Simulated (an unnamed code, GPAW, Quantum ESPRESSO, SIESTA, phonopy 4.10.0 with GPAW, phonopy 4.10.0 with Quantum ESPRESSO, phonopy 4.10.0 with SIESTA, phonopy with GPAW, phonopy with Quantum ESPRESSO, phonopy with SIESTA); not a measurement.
## CaPbS3 (Pm-3m): modes at Γ in several programs

Wanted: relaxed cell and Γ modes of CaPbS3 (Pm-3m), from more than one program.

Method: DFT LDA, scalar-relativistic, plane waves, PseudoDojo norm-conserving pseudopotentials (first level), in Quantum ESPRESSO 7.5.

Report form: the programs' logs are mostly left out.

The structure was built from a prototype and need not be the compound's stable phase.

**1. Set-up**

Symmetry: Pm-3m, No. 221, cubic system. Conventional cell: a = 5.125 Å, b = 5.125 Å, c = 5.125 Å, α = 90.00°, β = 90.00°, γ = 90.00°. Ca has 12 S at 3.62 Å nearest. Pb has 6 S at 2.56 Å nearest. Nearest to S lie 2 Pb at 2.56 Å and 4 Ca at 3.62 Å. Farther neighbours and most contacts between anions are not listed.

As a file:

```cif
data_structure
_symmetry_space_group_name_H-M 'P 1'
_symmetry_Int_Tables_number 1
_cell_length_a 5.1254
_cell_length_b 5.1254
_cell_length_c 5.1254
_cell_angle_alpha 90.000
_cell_angle_beta 90.000
_cell_angle_gamma 90.000
_cell_volume 134.64
loop_
_atom_site_label
_atom_site_type_symbol
_atom_site_fract_x
_atom_site_fract_y
_atom_site_fract_z
_atom_site_occupancy
Ca1 Ca 0.00000 0.00000 0.00000 1
Pb2 Pb 0.50000 0.50000 0.50000 1
S3 S 0.50000 0.50000 0.00000 1
S4 S 0.50000 0.00000 0.50000 1
S5 S 0.00000 0.50000 0.50000 1
```

**2. A first look**

A cheap run with smearing and empty bands tells whether the crystal has a gap, which sets the smearing width and the k meshes later on.

This step: DFT LDA, scalar-relativistic, plane waves, PAW; PAW set soft_1 (unnamed code).

File input.yaml:

```yaml
crystal:
  lattice:
    - [5.1254, 0.0, 0.0]
    - [0.0, 5.1254, 0.0]
    - [0.0, 0.0, 5.1254]
  atoms:
    - { symbol: Ca, position: [0.0, 0.0, 0.0] }
    - { symbol: Pb, position: [0.5, 0.5, 0.5] }
    - { symbol: S, position: [0.5, 0.5, 0.0] }
    - { symbol: S, position: [0.5, 0.0, 0.5] }
    - { symbol: S, position: [0.0, 0.5, 0.5] }
kpoints:
  mp_grid: { grid: [4, 4, 4] }
hamiltonian:
  xc: lda
  pseudopotentials: { kind: paw, paw: { folder: soft_1 }, xc_functional: pbe }
scf:
  occupations: { method: gaussian, width: 0.1 }
output:
  forces: true
  stress: true
  eigenvalues: true
```

Started as:

```
> dft run input.yaml --threads 4 --pin off --max-ram 9216MiB --backend cpu --events-out ev --progress --plain --runs-dir out
```

It took 6.4 s on 4 threads of AMD EPYC 9R14 (Zen 4), shared host; peak memory 0.51 GiB; 3.4 s of CPU time.

Worked out from the results:

```yaml
pressure: -2.115 GPa
volume_per_atom: 26.93 Å³
gap_on_the_k_mesh: 0 eV
```

No gap opens on this mesh, so smearing is kept; the start stands at -2.1 GPa.

**3. Relaxing the cell, Quantum ESPRESSO LDA**

A level has its own equilibrium cell, which is sought here; levels that aren't relaxed below take the first one's cell. Plane waves with PseudoDojo NC potentials: the basis doesn't move with the atoms and converges with the cutoff.

This step: DFT LDA, scalar-relativistic, plane waves, PseudoDojo norm-conserving pseudopotentials (Quantum ESPRESSO 7.5).

File relax.py:

```python
import os
import numpy as np
from ase.io import read, write
from ase.calculators.espresso import Espresso, EspressoProfile
from ase.constraints import FixSymmetry
from ase.optimize import BFGS
from ase.filters import FrechetCellFilter

def calculator(label):
    return Espresso(profile=EspressoProfile(command='mpirun -n 4 pw.x -nk 4', pseudo_dir=os.path.abspath('pseudo')), directory=label,
                    pseudopotentials={'Ca': 'Ca.upf', 'Pb': 'Pb.upf', 'S': 'S.upf'}, kpts=(8, 8, 8),
                    input_data=dict(ecutwfc=75.0, ecutrho=300.0, occupations='smearing', smearing='fd', degauss=0.00735, conv_thr=1e-10,
                                    mixing_beta=0.7, electron_maxstep=200, tprnfor=True, tstress=True))

atoms = read('POSCAR')
atoms.set_constraint(FixSymmetry(atoms, symprec=1e-3))
atoms.calc = calculator('relax')
opt = BFGS(FrechetCellFilter(atoms), trajectory='relax.traj')
if not opt.run(fmax=0.002, steps=80):
    raise RuntimeError('relaxation not converged')
print('cell', atoms.cell.cellpar().round(4), 'volume per atom', round(atoms.get_volume() / len(atoms), 4))
```

File POSCAR:

```
Ca Pb S 
 1.0000000000000000
     5.1254000000000000    0.0000000000000000    0.0000000000000000
     0.0000000000000000    5.1254000000000000    0.0000000000000000
     0.0000000000000000    0.0000000000000000    5.1254000000000000
 Ca  Pb  S  
   1   1   3
Direct
  0.0000000000000000  0.0000000000000000  0.0000000000000000
  0.4999999999999999  0.4999999999999999  0.4999999999999999
  0.4999999999999999  0.4999999999999999  0.0000000000000000
  0.4999999999999999  0.0000000000000000  0.4999999999999999
  0.0000000000000000  0.4999999999999999  0.4999999999999999
```

Started as:

```
> python relax.py
```

Relaxation path:

| step | energy less that of the first step (eV) | volume (Å³) |
| --- | --- | --- |
| 1 | 0.0000 | 134.64 |
| 2 | -0.0059 | 134.21 |
| 3 | -0.0411 | 128.71 |
| 4 | -0.0412 | 129.03 |

| conventional cell, symmetrised | before | after | change |
| --- | --- | --- | --- |
| a (Å) | 5.125 | 5.053 | -1.4 % |
| b (Å) | 5.125 | 5.053 | -1.4 % |
| c (Å) | 5.125 | 5.053 | -1.4 % |
| volume (Å³/atom) | 26.93 | 25.81 | -4.2 % |

The relaxed structure:

```
Ca Pb S
1.0
     5.05315    0.00000    0.00000
     0.00000    5.05315    0.00000
     0.00000    0.00000    5.05315
Ca Pb S
1 1 3
Cartesian
  0.0000 0.0000 0.0000
  2.5266 2.5266 2.5266
  2.5266 2.5266 0.0000
  2.5266 0.0000 2.5266
  0.0000 2.5266 2.5266
```

Worked out from the results:

```yaml
volume_per_atom: 25.81 Å³
```

The cutoff is raised for this step, since the stress converges more slowly than the forces and a low one would shrink the cell.

**4. Forces on displaced atoms, Quantum ESPRESSO LDA (own cell)**

At the zone centre all cells move alike, so single atoms of the unit cell are moved, by 0.01 Å along the few directions that symmetry leaves unlike.

File forces.py:

```python
import os
import numpy as np
from ase.io import read, write
from ase.calculators.espresso import Espresso, EspressoProfile
from glob import glob

def calculator(label):
    return Espresso(profile=EspressoProfile(command='mpirun -n 4 pw.x -nk 4', pseudo_dir=os.path.abspath('pseudo')), directory=label,
                    pseudopotentials={'Ca': 'Ca.upf', 'Pb': 'Pb.upf', 'S': 'S.upf'}, kpts=(8, 8, 8),
                    input_data=dict(ecutwfc=60.0, ecutrho=240.0, occupations='smearing', smearing='fd', degauss=0.00735, conv_thr=1e-10,
                                    mixing_beta=0.7, electron_maxstep=200, tprnfor=True, tstress=False))

forces = []
for name in sorted(glob('POSCAR-*')):
    atoms = read(name, format='vasp')
    atoms.calc = calculator(name.replace('POSCAR', 'disp'))
    forces.append(atoms.get_forces())
    print(name, 'energy', round(atoms.get_potential_energy(), 6), 'eV  largest force', round(float(abs(forces[-1]).max()), 5), 'eV/A', flush=True)
np.save('forces.npy', np.array(forces))
```

File POSCAR:

```
Ca Pb S 
 1.0000000000000000
     5.0531538000000005    0.0000000000000000    0.0000000000000000
     0.0000000000000000    5.0531538000000005    0.0000000000000000
     0.0000000000000000    0.0000000000000000    5.0531538000000005
 Ca  Pb  S  
   1   1   3
Direct
  0.0000000000000000  0.0000000000000000  0.0000000000000000
  0.5000000000000000  0.5000000000000000  0.5000000000000000
  0.5000000000000000  0.5000000000000000  0.0000000000000000
  0.5000000000000000  0.0000000000000000  0.5000000000000000
  0.0000000000000000  0.5000000000000000  0.5000000000000000
```

File displace.py:

```python
import phonopy
from phonopy.interface.calculator import read_crystal_structure, write_supercells_with_displacements

cell, info = read_crystal_structure('POSCAR', interface_mode='vasp')
ph = phonopy.Phonopy(cell, supercell_matrix=[1, 1, 1], primitive_matrix='P')
ph.generate_displacements(distance=0.01)
write_supercells_with_displacements('vasp', ph.supercell, ph.supercells_with_displacements)
ph.save('phonopy_disp.yaml')
print(len(ph.supercells_with_displacements), 'displaced supercells of', len(ph.supercell), 'atoms')
```

Started as:

```
> python displace.py
> python forces.py
```

The largest force components lie between 0.017 and 0.11 eV/Å.

**5. From forces to phonons, Quantum ESPRESSO LDA (own cell)**

Forces over shifts give the constants, symmetry fills in the rest, and the drift of the forces is removed so that the acoustic modes vanish at Γ.

File phonons.py:

```python
import numpy as np
import phonopy

ph = phonopy.load('phonopy_disp.yaml', produce_fc=False, is_nac=False)
f = np.load('forces.npy')
ph.forces = f - f.mean(axis=1, keepdims=True)
ph.produce_force_constants()
ph.symmetrize_force_constants()
ph.run_qpoints([[0, 0, 0]])
print('THz', np.round(ph.qpoints.frequencies[0], 3))
ph.set_irreps([0, 0, 0], degeneracy_tolerance=0.05)
ph.show_irreps()
```

Started as:

```
> python phonons.py
```

Numbers from this step:

* highest optical zone-centre mode (no LO-TO term): 362.6 cm⁻¹
* lowest optical zone-centre mode: -153.6 cm⁻¹

No LO-TO term; unit eigenvectors of the mass-weighted matrix. Modes at Γ, with each element's share of the kinetic energy (negative means imaginary):

| mode | frequency (cm⁻¹) | symmetry | Ca % | Pb % | S % |
| --- | --- | --- | --- | --- | --- |
| 1 | -153.6 | T1u | 50 | 1 | 49 |
| 2 | -153.6 | T1u | 50 | 1 | 49 |
| 3 | -153.6 | T1u | 50 | 1 | 49 |
| 4 | -117.8 | T2u | 0 | 0 | 100 |
| 5 | -117.8 | T2u | 0 | 0 | 100 |
| 6 | -117.8 | T2u | 0 | 0 | 100 |
| 7 | 0.0 | T1u | 12 | 60 | 28 |
| 8 | 0.0 | T1u | 12 | 60 | 28 |
| 9 | 0.0 | T1u | 12 | 60 | 28 |
| 10 | 30.7 | T1u | 38 | 31 | 31 |
| 11 | 30.7 | T1u | 38 | 31 | 31 |
| 12 | 30.7 | T1u | 38 | 31 | 31 |
| 13 | 362.6 | T1u | 0 | 8 | 92 |
| 14 | 362.6 | T1u | 0 | 8 | 92 |
| 15 | 362.6 | T1u | 0 | 8 | 92 |

Displacements in mode 1 (-153.6 cm⁻¹), the largest set to 1:
```
Ca1  1.00  0.09  0.17
Pb2  0.06  0.01  0.01
S3  -0.78 -0.07 -0.01
S4  -0.78 -0.01 -0.13
S5  -0.08 -0.07 -0.13
```

Displacements in mode 14 (362.6 cm⁻¹), the largest set to 1:
```
Ca1 -0.02  0.00  0.00
Pb2 -0.12  0.00  0.00
S3  -0.10  0.00  0.00
S4  -0.10  0.00  0.00
S5   1.00  0.00  0.00
```

The lowest optical mode at Γ is imaginary, 154i cm⁻¹.

**6. Forces on displaced atoms, SIESTA LDA SZP**

Strictly confined atomic orbitals (SZP) keep the basis small; forces then carry an error of the basis and a ripple from the real-space grid.

This step: DFT LDA, numerical atomic orbitals (SZP), PseudoDojo norm-conserving pseudopotentials converted to PSML (SIESTA 5.4.2).

File forces.py:

```python
import os
import numpy as np
from ase.io import read, write
from ase.units import Rydberg
from ase.calculators.siesta import Siesta
from ase.calculators.siesta.parameters import Species
from glob import glob

def calculator(label):
    return Siesta(label='siesta', directory=label, command='mpirun -n 4 siesta < PREFIX.fdf > PREFIX.out', xc='PW92', basis_set='SZP',
                  energy_shift=0.02 * Rydberg, mesh_cutoff=800 * Rydberg, spin='non-polarized', pseudo_path=os.path.abspath('pseudo'), symlink_pseudos=True,
                  species=[Species(symbol=e, basis_set='SZP', pseudopotential=e + '.psml') for e in ['Ca', 'Pb', 'S']],
                  fdf_arguments={'kgrid.MonkhorstPack': ['8 0 0 0.0', '0 8 0 0.0', '0 0 8 0.0'], 'SCF.DM.Tolerance': 1e-6, 'MaxSCFIterations': 200, 'SCF.MustConverge': True,
                                 'ElectronicTemperature': '0.1 eV', 'SCF.Mixer.Weight': 0.2, 'SCF.Mixer.History': 8, 'Diag.ParallelOverK': True,
                                 'Grid.CellSampling': ['0.5 0.5 0.0', '0.5 0.0 0.5', '0.0 0.5 0.5']})

forces = []
for name in sorted(glob('POSCAR-*')):
    atoms = read(name, format='vasp')
    atoms.calc = calculator(name.replace('POSCAR', 'disp'))
    forces.append(atoms.get_forces())
    print(name, 'energy', round(atoms.get_potential_energy(), 6), 'eV  largest force', round(float(abs(forces[-1]).max()), 5), 'eV/A', flush=True)
np.save('forces.npy', np.array(forces))
```

POSCAR is that of step 4.

displace.py is that of step 4.

Started as:

```
> python displace.py
> python forces.py
```

Worked out from the results:

```
net force left over, by displaced cell : 3.90e-4, 1.60e-4, 7.00e-4 eV/Å
```

The largest force components lie between 0.0077 and 0.13 eV/Å.

**7. Force constants by phonopy, SIESTA LDA SZP**

phonons.py is that of step 5.

Started as:

```
> python phonons.py
```

Worked out from the results:

```yaml
highest_optical_zone_centre_mode_no_lo_to_term: 391.7 cm⁻¹
lowest_optical_zone_centre_mode: -143.5 cm⁻¹
```

No LO-TO term; unit eigenvectors of the mass-weighted matrix. Modes at Γ, with each element's share of the kinetic energy (negative means imaginary):

| mode | frequency (cm⁻¹) | symmetry | Ca % | Pb % | S % |
| --- | --- | --- | --- | --- | --- |
| 1 | -143.5 | T2u | 0 | 0 | 100 |
| 2 | -143.5 | T2u | 0 | 0 | 100 |
| 3 | -143.5 | T2u | 0 | 0 | 100 |
| 4 | -138.8 | T1u | 24 | 6 | 69 |
| 5 | -138.8 | T1u | 24 | 6 | 69 |
| 6 | -138.8 | T1u | 24 | 6 | 69 |
| 7 | -34.6 | T1u | 64 | 24 | 12 |
| 8 | -34.6 | T1u | 64 | 24 | 12 |
| 9 | -34.6 | T1u | 64 | 24 | 12 |
| 10 | 0.0 | T1u | 12 | 60 | 28 |
| 11 | 0.0 | T1u | 12 | 60 | 28 |
| 12 | 0.0 | T1u | 12 | 60 | 28 |
| 13 | 391.7 | T1u | 0 | 9 | 91 |
| 14 | 391.7 | T1u | 0 | 9 | 91 |
| 15 | 391.7 | T1u | 0 | 9 | 91 |

The highest optical mode goes from 363 cm⁻¹ in the first level to 392 cm⁻¹ in the same cell.

**8. The two compared: Quantum ESPRESSO LDA PseudoDojo 60 (own cell) and SIESTA LDA SZP**

Both runs label their modes, so like is set beside like.

Worked out from the results:

- root-mean-square difference: 38.69 cm⁻¹
- largest difference: 65.3 cm⁻¹

Optical modes, paired by symmetry label. Frequencies side by side, by row:

| q (reciprocal lattice) | mode | Quantum ESPRESSO LDA PseudoDojo 60 (own cell) (cm⁻¹) | SIESTA LDA SZP (cm⁻¹) |
| --- | --- | --- | --- |
| 0 0 0 | 1 | -153.6 | -138.8 |
| 0 0 0 | 2 | -153.6 | -138.8 |
| 0 0 0 | 3 | -153.6 | -138.8 |
| 0 0 0 | 4 | -117.8 | -143.5 |
| 0 0 0 | 5 | -117.8 | -143.5 |
| 0 0 0 | 6 | -117.8 | -143.5 |
| 0 0 0 | 10 | 30.74 | -34.56 |
| 0 0 0 | 11 | 30.74 | -34.56 |
| 0 0 0 | 12 | 30.74 | -34.56 |
| 0 0 0 | 13 | 362.6 | 391.7 |
| 0 0 0 | 14 | 362.6 | 391.7 |
| 0 0 0 | 15 | 362.6 | 391.7 |

The largest difference on the solved modes is 65.3 cm⁻¹, 18 % of the first level's highest frequency, on a mode that goes from 31 to 35i cm⁻¹.

**9. Forces on displaced atoms, GPAW LDA dzp**

Atomic orbitals (dzp) on a grid make a smaller and less complete basis than plane waves.

This step: DFT LDA, scalar-relativistic, numerical atomic orbitals (dzp), GPAW PAW setups (GPAW 26.7.0).

File forces.py:

```python
import os
import numpy as np
from ase.io import read, write
from gpaw import GPAW, FermiDirac
from glob import glob
from ase.parallel import parprint, world

def calculator(label):
    return GPAW(mode='lcao', basis='dzp', h=0.14, xc='LDA', kpts={'size': (8, 8, 8), 'gamma': True},
                occupations=FermiDirac(0.1), convergence={'density': 1e-7}, maxiter=200, txt=label + '.txt')

forces = []
for name in sorted(glob('POSCAR-*')):
    atoms = read(name, format='vasp')
    atoms.calc = calculator(name.replace('POSCAR', 'disp'))
    forces.append(atoms.get_forces())
    parprint(name, 'energy', round(atoms.get_potential_energy(), 6), 'eV  largest force', round(float(abs(forces[-1]).max()), 5), 'eV/A', flush=True)
if world.rank == 0:
    np.save('forces.npy', np.array(forces))
```

POSCAR is that of step 6.

displace.py is that of step 6.

Started as:

```
> python displace.py
> mpirun -n 4 gpaw python forces.py
```

Worked out from the results:

| Item | Value |
| --- | --- |
| net force left over, by displaced cell | 0.00231, 0.00132, 0.00513 eV/Å |

The largest force components lie between 0.014 and 0.11 eV/Å. The forces don't sum to zero: up to 0.0051 eV/Å is left over, a ripple of the grid that the frequencies inherit.

**10. From forces to phonons, GPAW LDA dzp**

phonons.py is that of step 7.

Started as:

```
> python phonons.py
```

Worked out from the results:

```yaml
highest_optical_zone_centre_mode_no_lo_to_term: 365.2 cm⁻¹
lowest_optical_zone_centre_mode: -161.7 cm⁻¹
```

No LO-TO term; unit eigenvectors of the mass-weighted matrix. The modes at Γ (shares of kinetic energy by element, %) (negative means imaginary):

| mode | frequency (cm⁻¹) | symmetry | Ca % | Pb % | S % |
| --- | --- | --- | --- | --- | --- |
| 1 | -161.7 | T1u | 38 | 3 | 59 |
| 2 | -161.7 | T1u | 38 | 3 | 59 |
| 3 | -161.7 | T1u | 38 | 3 | 59 |
| 4 | -150.1 | T2u | 0 | 0 | 100 |
| 5 | -150.1 | T2u | 0 | 0 | 100 |
| 6 | -150.1 | T2u | 0 | 0 | 100 |
| 7 | -35.0 | T1u | 50 | 28 | 22 |
| 8 | -35.0 | T1u | 50 | 28 | 22 |
| 9 | -35.0 | T1u | 50 | 28 | 22 |
| 10 | 0.0 | T1u | 12 | 60 | 28 |
| 11 | 0.0 | T1u | 12 | 60 | 28 |
| 12 | 0.0 | T1u | 12 | 60 | 28 |
| 13 | 365.2 | T1u | 0 | 9 | 91 |
| 14 | 365.2 | T1u | 0 | 9 | 91 |
| 15 | 365.2 | T1u | 0 | 9 | 91 |

The highest optical mode goes from 362.6 cm⁻¹ in the first level to 365.2 cm⁻¹ in the same cell.

**11. Side by side: Quantum ESPRESSO LDA PseudoDojo 60 (own cell) and GPAW LDA dzp**

Worked out from the results:

```yaml
root_mean_square_difference: 36.84 cm⁻¹
largest_difference: 65.7 cm⁻¹
```

Optical modes, paired by symmetry label. Frequencies side by side, by row:

| q (reciprocal lattice) | mode | Quantum ESPRESSO LDA PseudoDojo 60 (own cell) (cm⁻¹) | GPAW LDA dzp (cm⁻¹) |
| --- | --- | --- | --- |
| 0 0 0 | 1 | -153.6 | -161.7 |
| 0 0 0 | 2 | -153.6 | -161.7 |
| 0 0 0 | 3 | -153.6 | -161.7 |
| 0 0 0 | 4 | -117.8 | -150.1 |
| 0 0 0 | 5 | -117.8 | -150.1 |
| 0 0 0 | 6 | -117.8 | -150.1 |
| 0 0 0 | 10 | 30.74 | -34.96 |
| 0 0 0 | 11 | 30.74 | -34.96 |
| 0 0 0 | 12 | 30.74 | -34.96 |
| 0 0 0 | 13 | 362.6 | 365.2 |
| 0 0 0 | 14 | 362.6 | 365.2 |
| 0 0 0 | 15 | 362.6 | 365.2 |

The largest difference on the solved modes is 65.7 cm⁻¹, 18 % of the first level's highest frequency, on a mode that goes from 31 to 35i cm⁻¹.

**12. All levels side by side**

Results are set side by side.

Optical modes at the zone centre, no LO-TO term. Levels:

| level | volume (Å³/atom) | highest (cm⁻¹) | median (cm⁻¹) | lowest optical (cm⁻¹) | imaginary modes |
| --- | --- | --- | --- | --- | --- |
| Quantum ESPRESSO LDA PseudoDojo 60 (own cell) | 25.81 | 362.6 | -43.6 | -153.6 | 6 |
| SIESTA LDA SZP | 25.81 | 391.7 | -86.7 | -143.5 | 9 |
| GPAW LDA dzp | 25.81 | 365.2 | -92.5 | -161.7 | 9 |

The highest mode spans 362.6 to 391.7 cm⁻¹ over the rows.

**13. What came out**

| Quantity | Value |
| --- | --- |
| space group after relaxation | Pm-3m |
| highest and lowest optical mode, Quantum ESPRESSO LDA PseudoDojo 60 (own cell) | 363 and -154 cm⁻¹ |
| highest and lowest optical mode, SIESTA LDA SZP | 392 and -144 cm⁻¹ |
| highest and lowest optical mode, GPAW LDA dzp | 365 and -162 cm⁻¹ |
| highest optical zone-centre mode (no LO-TO term) (first level) | 362.6 cm⁻¹ |

**Reading.** With Quantum ESPRESSO LDA the optical modes of CaPbS3 at the zone centre run from 154i to 363 cm⁻¹, so the structure is a saddle point at this level. In the first level's cell, GPAW LDA dzp misses Quantum ESPRESSO LDA PseudoDojo 60 by 10 %, and SIESTA LDA SZP, the farthest, misses it by 11 % of its highest frequency (root mean square). SIESTA LDA SZP and GPAW LDA dzp stand 4.9 % apart by the same measure, nearer to each other than either is to the first. Imaginary modes count as negative numbers here; near zero a small change of the force constants moves a frequency far, so these shares overstate differences in soft modes and another measure could rank the levels otherwise. The forces of GPAW LDA dzp don't sum to zero, a ripple of the grid, which takes part in the differences above. Every level has imaginary modes at the zone centre, so this structure is a saddle point. These are harmonic frequencies at zero temperature: anharmonic shifts and linewidths and thermal expansion are left out. Spin-orbit coupling is left out, which can matter for the heavy elements here. The functional closes or nearly closes the gap here, so the crystal was run with smearing as for a metal, whatever it is in nature. The unnamed code's run uses PAW files made for PBE under another functional. The structure is a hypothetical one, built on a prototype. The electrons are smeared by 0.1 eV in the forces, which acts like an electron temperature; in a metal or semimetal, modes can move by several per cent with it and with the k mesh.

[Host names and launcher messages were left out of these logs when they were recorded.]

[Logs are printed without paths, hosts, clocks, repeated set-up lines and the standing remarks that a program may print on its own settings, such as how far it seeks lower states.]

[Hosts, paths, dates, database ids (printed as entryN), source tags and the programs' standing remarks are cut or masked in the printed files.]
